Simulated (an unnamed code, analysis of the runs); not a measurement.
# A homologous series of junctions, from (GeH2)2 chain with amine ends, between Au (111) faces with adatoms, part 2 of 5

Wanted: G and thermopower along the series, and a fit against length.

unnamed code; DFT PBE, plane waves, PAW; relaxation of a junction, electrodes held but for their tips (the session's first sound run).

So far. Step 2 (Relaxing the junction, 86 atoms, molecule oligogermane …): The largest force component on a free atom ends at 0.041 eV/Å, under the limit of 0.05. The apex atoms end 9.05 Å apart, and their nearest bridge atoms lie at 2.22 Å (Au–N) and 2.22 Å (Au–N).

## (3) Transmission, 86 atoms, molecule oligogermane 2, amine ends, units 2

This step: DFT PBE, plane waves, PAW; transmission of a junction between electrodes (unnamed code).

The cell is now read as a scatterer between two semi-infinite leads, named by two sites one period apart. The scattering states in its self-consistent potential are matched to the leads' states at each energy. A mesh across the current samples the surface zone of the faces.

File input.yaml:

```yaml
crystal:
  lattice:
    - [8.8246926292, 0.0, 0.0]
    - [4.4123463146, 7.6424079975, 0.0]
    - [0.0, 0.0, 30.1569277537]
  atoms:
    - { symbol: Au, position: [0.722222222, 0.722222222, 0.0] }
    - { symbol: Au, position: [0.722222222, 0.055555556, 0.0] }
    - { symbol: Au, position: [0.722222222, 0.388888889, 0.0] }
    - { symbol: Au, position: [0.055555556, 0.722222222, 0.0] }
    - { symbol: Au, position: [0.055555556, 0.055555556, 0.0] }
    - { symbol: Au, position: [0.055555556, 0.388888889, 0.0] }
    - { symbol: Au, position: [0.388888889, 0.722222222, 0.0] }
    - { symbol: Au, position: [0.388888889, 0.055555556, 0.0] }
    - { symbol: Au, position: [0.388888889, 0.388888889, 0.0] }
    - { symbol: Au, position: [0.833333333, 0.833333333, 0.0796426325] }
    - { symbol: Au, position: [0.833333333, 0.166666667, 0.0796426325] }
    - { symbol: Au, position: [0.833333333, 0.5, 0.0796426325] }
    - { symbol: Au, position: [0.166666667, 0.833333333, 0.0796426325] }
    - { symbol: Au, position: [0.166666667, 0.166666667, 0.0796426325] }
    - { symbol: Au, position: [0.166666667, 0.5, 0.0796426325] }
    - { symbol: Au, position: [0.5, 0.833333333, 0.0796426325] }
    - { symbol: Au, position: [0.5, 0.166666667, 0.0796426325] }
    - { symbol: Au, position: [0.5, 0.5, 0.0796426325] }
    - { symbol: Au, position: [0.944444444, 0.944444444, 0.159285265] }
    - { symbol: Au, position: [0.944444444, 0.277777778, 0.159285265] }
    - { symbol: Au, position: [0.944444444, 0.611111111, 0.159285265] }
    - { symbol: Au, position: [0.277777778, 0.944444444, 0.159285265] }
    - { symbol: Au, position: [0.277777778, 0.277777778, 0.159285265] }
    - { symbol: Au, position: [0.277777778, 0.611111111, 0.159285265] }
    - { symbol: Au, position: [0.611111111, 0.944444444, 0.159285265] }
    - { symbol: Au, position: [0.611111111, 0.277777778, 0.159285265] }
    - { symbol: Au, position: [0.611111111, 0.611111111, 0.159285265] }
    - { symbol: Au, position: [0.055555556, 0.055555556, 0.238927898] }
    - { symbol: Au, position: [0.055555556, 0.388888889, 0.238927898] }
    - { symbol: Au, position: [0.055555556, 0.722222222, 0.238927898] }
    - { symbol: Au, position: [0.388888889, 0.055555556, 0.238927898] }
    - { symbol: Au, position: [0.388888889, 0.388888889, 0.238927898] }
    - { symbol: Au, position: [0.388888889, 0.722222222, 0.238927898] }
    - { symbol: Au, position: [0.722222222, 0.055555556, 0.238927898] }
    - { symbol: Au, position: [0.722222222, 0.388888889, 0.238927898] }
    - { symbol: Au, position: [0.722222222, 0.722222222, 0.238927898] }
    - { symbol: Au, position: [0.509243623, 0.4953962244, 0.3101813785] }
    - { symbol: "N", position: [0.4083375734, 0.5009713116, 0.3777872932] }
    - { symbol: Ge, position: [0.5584726384, 0.5002443324, 0.4234971753] }
    - { symbol: Ge, position: [0.4415273616, 0.4997556676, 0.4968601917] }
    - { symbol: "N", position: [0.5916624266, 0.4990286884, 0.5425700738] }
    - { symbol: H, position: [0.3909156541, 0.3949315609, 0.3796589556] }
    - { symbol: H, position: [0.2863356395, 0.6094700823, 0.3791382922] }
    - { symbol: H, position: [0.5697909568, 0.6662111804, 0.4153727505] }
    - { symbol: H, position: [0.7356645967, 0.3342337172, 0.4152778489] }
    - { symbol: H, position: [0.4302090432, 0.3337888196, 0.5049846166] }
    - { symbol: H, position: [0.2643354033, 0.6657662828, 0.5050795181] }
    - { symbol: H, position: [0.7136643605, 0.3905299177, 0.5412190748] }
    - { symbol: H, position: [0.6090843459, 0.6050684391, 0.5406984115] }
    - { symbol: Au, position: [0.490756377, 0.5046037756, 0.6101759886] }
    - { symbol: Au, position: [0.277777778, 0.277777778, 0.681429469] }
    - { symbol: Au, position: [0.277777778, 0.611111111, 0.681429469] }
    - { symbol: Au, position: [0.277777778, 0.944444444, 0.681429469] }
    - { symbol: Au, position: [0.611111111, 0.277777778, 0.681429469] }
    - { symbol: Au, position: [0.611111111, 0.611111111, 0.681429469] }
    - { symbol: Au, position: [0.611111111, 0.944444444, 0.681429469] }
    - { symbol: Au, position: [0.944444444, 0.277777778, 0.681429469] }
    - { symbol: Au, position: [0.944444444, 0.611111111, 0.681429469] }
    - { symbol: Au, position: [0.944444444, 0.944444444, 0.681429469] }
    - { symbol: Au, position: [0.388888889, 0.388888889, 0.761072102] }
    - { symbol: Au, position: [0.388888889, 0.722222222, 0.761072102] }
    - { symbol: Au, position: [0.388888889, 0.055555556, 0.761072102] }
    - { symbol: Au, position: [0.722222222, 0.388888889, 0.761072102] }
    - { symbol: Au, position: [0.722222222, 0.722222222, 0.761072102] }
    - { symbol: Au, position: [0.722222222, 0.055555556, 0.761072102] }
    - { symbol: Au, position: [0.055555556, 0.388888889, 0.761072102] }
    - { symbol: Au, position: [0.055555556, 0.722222222, 0.761072102] }
    - { symbol: Au, position: [0.055555556, 0.055555556, 0.761072102] }
    - { symbol: Au, position: [0.5, 0.5, 0.8407147345] }
    - { symbol: Au, position: [0.5, 0.833333333, 0.8407147345] }
    - { symbol: Au, position: [0.5, 0.166666667, 0.8407147345] }
    - { symbol: Au, position: [0.833333333, 0.5, 0.8407147345] }
    - { symbol: Au, position: [0.833333333, 0.833333333, 0.8407147345] }
    - { symbol: Au, position: [0.833333333, 0.166666667, 0.8407147345] }
    - { symbol: Au, position: [0.166666667, 0.5, 0.8407147345] }
    - { symbol: Au, position: [0.166666667, 0.833333333, 0.8407147345] }
    - { symbol: Au, position: [0.166666667, 0.166666667, 0.8407147345] }
    - { symbol: Au, position: [0.611111111, 0.611111111, 0.920357367] }
    - { symbol: Au, position: [0.611111111, 0.944444444, 0.920357367] }
    - { symbol: Au, position: [0.611111111, 0.277777778, 0.920357367] }
    - { symbol: Au, position: [0.944444444, 0.611111111, 0.920357367] }
    - { symbol: Au, position: [0.944444444, 0.944444444, 0.920357367] }
    - { symbol: Au, position: [0.944444444, 0.277777778, 0.920357367] }
    - { symbol: Au, position: [0.277777778, 0.611111111, 0.920357367] }
    - { symbol: Au, position: [0.277777778, 0.944444444, 0.920357367] }
    - { symbol: Au, position: [0.277777778, 0.277777778, 0.920357367] }
kpoints:
  mp_grid: { grid: [4, 4, 1] }
scf:
  occupations: { method: fermi_dirac, width: 0.1 }
hamiltonian:
  xc: pbe
output:
  transmission: { leads: [[77, 0]], e_range: [-0.7, 0.7], de: 0.035, kmesh: [4, 4] }
  dos: { projected: true, e_range: [-5, 4] }
  write_potential: true
  write_density: true
  volumetric_format: npy
```

The run is started by

```console
dft run input.yaml --threads 16 --pin off --max-ram 61440MiB --backend cuda --events-out ev --progress --plain --runs-dir out --max-vram 78GiB
```

Numbers of over 12 decimals in the logs are rounded to 6 here.

The log of the run:

```text
[...]
Crystal: 86 atoms, lattice volume = 2033.841 Å³
Basis set: ecut = 420 eV, 39803 PW (Γ)
Bands: 872, of which v1, the nominal top of the filled ones, is band 726 counted from 1 (725 counted from 0)
Symmetry: 2 space group operations
[...]
k-points: 10 of 16
[...]
SCF iter   1: F=—  HF=-982529.981578 eV  |F-HF|=—  |Δ(HF+E_count)|=         —  Δρ=3.90e-3  dr2=9.11e0  ethr=1.77e-3  ⟨swp⟩=5.3  Hψ=30986  notcnv=0  defer=859
[...]
SCF iter   9: F=-982529.473640 eV  HF=-982529.473640 eV  |F-HF|=6.98e-10  |Δ(HF+E_count)|=   1.20e-7  Δρ=1.29e-6  dr2=3.59e-8  ethr=6.89e-12  ⟨swp⟩=13.0  Hψ=41084  notcnv=0
SCF 1 converged in 9 iterations: F = -982529.473640 eV  dr2 = 3.59e-8
[...]
transmission: 47 of 470 steps passed
transmission: 99 of 470 steps passed
[...]
transmission: 423 of 470 steps passed
[...]
SCF converged after 9 iterations
[...]
--- Transmission ---
  basis      : 595 plane waves across, 47 finite elements along
  points     : 10, standing for a mesh of 4 x 4
  on the GPU : 10 of these points
  filling    : by the input's occupations and mesh, since the crystals that have channels conduct as metals do. If one of these is a semiconductor, that mesh has misplaced its level
  energies   : 41 from -0.700000 to 0.700000 eV about the Fermi level, 0.035000 eV apart; the leads are filled to 0.000000 eV, and channels, transmission and decay are at 0.000000 eV
  crystal 0  : Au9, at the sites [77, 0], period 2.4018 Å, over 19.21 Å; its Hamiltonian steps by up to 26.4 meV: too much for a lead, lay more layers or, if its atoms are ordered, name the step of that order
    offset         : up to 0.0000 Å between an atom of the period and one for which it stands
    filled         : 0.4 meV under the level at which it is neutral
    channels       : 7.687500e0 a spin
    conductance    : 8.8242e14 S/m² at 300 K; may be off by some 0.0 % by where its bands' edges are placed, 11.5 % from the k-mesh, 0.0 % from the distance to neutral
  junction   : crystal 0 to crystal 0, -0.50 to 27.25 Å
    transmission   : 4.334565e-2 a spin
    conductance    : 5.0635e12 S/m² at 300 K (3.4985e12 on every other point, 5.0279e12 on every other energy)
    error estimate : 0.7 % from the energy spacing and 8.3 % from band edges of the leads and from resonances (wavevectors taken as independent; lower de), 63.3 % from the k-mesh, 15.0 % from the steps of its leads' Hamiltonians or their offsets (lay more layers), 0.1 % from the distance to neutral
    resistance     : 1.9636e-1 Ω µm² beyond half of each lead's own
```

Elapsed: 3.1 min, on 1 × NVIDIA GB200 with 16 threads of Arm Neoverse V2, shared host; peak memory 18 GiB; 24 min of CPU time.

The column dr2 measures how far the density is from self-consistency, as an energy; F and HF (Harris–Foulkes) agree once it is small.

This step gave:

```yaml
energy_at_zero_smearing: -982528.9932 eV
transmission_at_the_energy_nearest_the_fermi_level_one_spin: 0.04335
step_of_the_lead_s_hamiltonian: 26.4 meV
conductance_of_the_junction: 0.04407 G₀
conductance_of_the_bulk_lead_a_3x3_cell_mean_over_the_mesh: 7.681 G₀
channels_of_the_bulk_lead_one_spin_mean_over_the_mesh: 7.688
```

Transmission, one spin against energy, zero at the Fermi level:

```tsv
energy (eV)	transmission, one spin
-0.700	0.0195
-0.665	0.0207
-0.630	0.0225
-0.595	0.0255
-0.560	0.0301
-0.525	0.0357
-0.490	0.0385
-0.420	0.0295
-0.385	0.0264
-0.350	0.0257
-0.315	0.0264
-0.280	0.0274
-0.245	0.0286
-0.210	0.0300
-0.175	0.0316
-0.140	0.0333
-0.105	0.0352
-0.070	0.0375
-0.035	0.0401
0.000	0.0433
0.035	0.0473
0.070	0.0524
0.105	0.0586
0.140	0.0678
0.175	0.0829
0.210	0.138
0.245	0.0989
0.280	0.0538
0.315	0.0439
0.350	0.0435
0.385	0.0458
0.420	0.0495
0.490	0.0596
0.525	0.0663
0.560	0.0743
0.595	0.0837
0.630	0.0950
0.665	0.109
0.700	0.125
```

Table of open channels of the lead, one spin by energy, zero at the Fermi level:

```tsv
energy (eV)	open channels of the lead, one spin
-0.700	5.69
-0.665	5.81
-0.595	5.81
-0.560	5.81
-0.490	5.81
-0.455	5.81
-0.420	6.56
-0.350	6.56
-0.315	7.31
-0.280	7.69
-0.210	7.69
-0.175	7.69
-0.105	7.69
-0.070	7.69
-0.035	7.69
0.000	7.69
0.035	7.69
0.070	7.69
0.105	7.69
0.175	7.69
0.210	7.69
0.280	7.31
0.315	7.31
0.350	7.31
0.420	7.31
0.455	7.31
0.490	7.31
0.560	7.31
0.595	7.31
0.665	7.31
0.700	7.31
```

The planar mean of the electrostatic potential energy, less the Fermi level oscillates, so the rows of the table below give means over windows of 1 Å about each position, cut where the curve ends. Its maxima inside the range that stand out by 2 % of the span (Å: eV): 1.1: 0.783, 3.5: 0.683, 6.0: 0.970, 8.7: 2.90, 10.5: 3.45, 11.9: 1.59, 14.0: 2.19, 15.8: 1.60, 17.5: 3.42, 19.1: 2.90, 21.6: 0.758, 24.2: 0.939, 26.5: 0.910, 28.9: 0.860. Its minima: 2.4: -16.2, 4.9: -16.1, 7.3: -16.0, 9.5: 2.28, 11.4: 0.995, 12.6: 0.332, 15.1: 0.368, 16.3: 1.02, 18.4: 2.29, 20.5: -16.0, 23.0: -16.1, 25.4: -16.1, 27.6: -16.0.

The planar mean of the electrostatic potential energy, less the Fermi level by z; means over each step:

```tsv
z (Å)	planar mean of the electrostatic potential energy, less the Fermi level (eV)
0	-13.8
1	-2.70
2	-10.8
3	-7.88
4	-4.69
5	-13.1
6	-1.76
7	-12.8
8	-4.16
9	2.54
10	2.90
11	2.31
12	1.17
13	0.985
14	1.91
15	0.787
16	1.29
17	2.83
18	2.64
19	2.46
20	-8.22
21	-9.92
22	-3.13
23	-13.8
24	-2.26
25	-11.5
26	-7.09
27	-5.42
28	-12.7
29	-1.95
30	-11.6
```

By hand: the program gives 5.0635 × 10^12 S/m² over the cell's cross-section of 67.44 Å² = 6.744 × 10^-19 m², so one cell conducts 3.415 × 10^-6 S. Divided by G0 = 2e²/h = 7.748 × 10^-5 S this is 0.0441 G0, a resistance of 293 kΩ.

The conductance is 0.0441 G₀. The value hangs on where a semilocal functional puts the molecule's levels, which is known only roughly. The lead's Hamiltonian steps by 26.4 meV, which the program calls too much for a lead. The largest term of the program's error estimate is 63 %, from the k-mesh.

## (4) Landauer integrals, 86 atoms

This step: Landauer integrals over the computed T(E), interpolated linearly between its energies (analysis of the runs above).

Conductance and thermopower are moments of T(E) over the thermal window; sliding the window along E stands for a gate that leaves T(E) rigid.

Numbers from this step:

| Item | Value |
| --- | --- |
| conductance at 300 K, interpolated from T(E) | 0.04417 G₀ |
| thermopower at 300 K | -18.83 μV/K |
| Lorenz number over L0 | 1.050 |

T(E) held rigid; rough near sharp steps of T(E). Conductance at 300 K against shift of the leads' level:

```tsv
shift of the leads' level (eV)	conductance at 300 K (G₀)
-0.350	0.0270
-0.300	0.0272
-0.250	0.0286
-0.200	0.0306
-0.150	0.0330
-0.100	0.0358
-0.050	0.0394
0.000	0.0442
0.050	0.0508
0.100	0.0608
0.150	0.0779
0.200	0.0967
0.250	0.0857
0.300	0.0590
0.350	0.0481
```

T(E) held rigid; rough near sharp steps of T(E). Table of thermopower at 300 K by shift of the leads' level:

```tsv
shift of the leads' level (eV)	thermopower at 300 K (μV/K)
-0.350	4.44
-0.300	-4.63
-0.250	-8.60
-0.200	-10.3
-0.150	-11.6
-0.100	-13.2
-0.050	-15.5
0.000	-18.8
0.050	-23.9
0.100	-31.4
0.150	-34.4
0.200	-8.59
0.250	36.3
0.300	45.6
0.350	13.7
```

The two levels move by half the bias each and T(E) is held rigid. Table of current from the zero-bias T(E) by bias:

```tsv
bias (V)	current from the zero-bias T(E) (μA)
0.000	0
0.100	0.345
0.200	0.705
0.300	1.10
0.400	1.57
0.500	2.05
0.600	2.44
0.700	2.74
0.800	3.03
```

By hand, Mott's formula: S = −(π²k²T/3e) d ln T/dE, and π²k²T/3e = 7.33 μV/K × eV at 300 K. The computed T is 0.0375 at -0.070 eV and 0.0524 at +0.070 eV, so d ln T/dE ≈ 2.40 per eV and S ≈ -17.6 μV/K, against -18.8 from the integrals.

The thermopower is -18.8 μV/K. The Lorenz ratio is 1.05, where the Wiedemann-Franz law gives 1. These values rest on a semilocal level alignment and on the mesh across the current. Moving the level by up to 0.1 eV either way gives -31 to -13 μV/K.

(Continued in part 3 of 5.)

[Logs are printed without paths, hosts, clocks, repeated set-up lines and the standing remarks that a program may print on its own settings, such as how far it seeks lower states.]

[Hosts, paths, dates, database ids (printed as entryN), source tags and the programs' standing remarks are cut or masked in the printed files.]
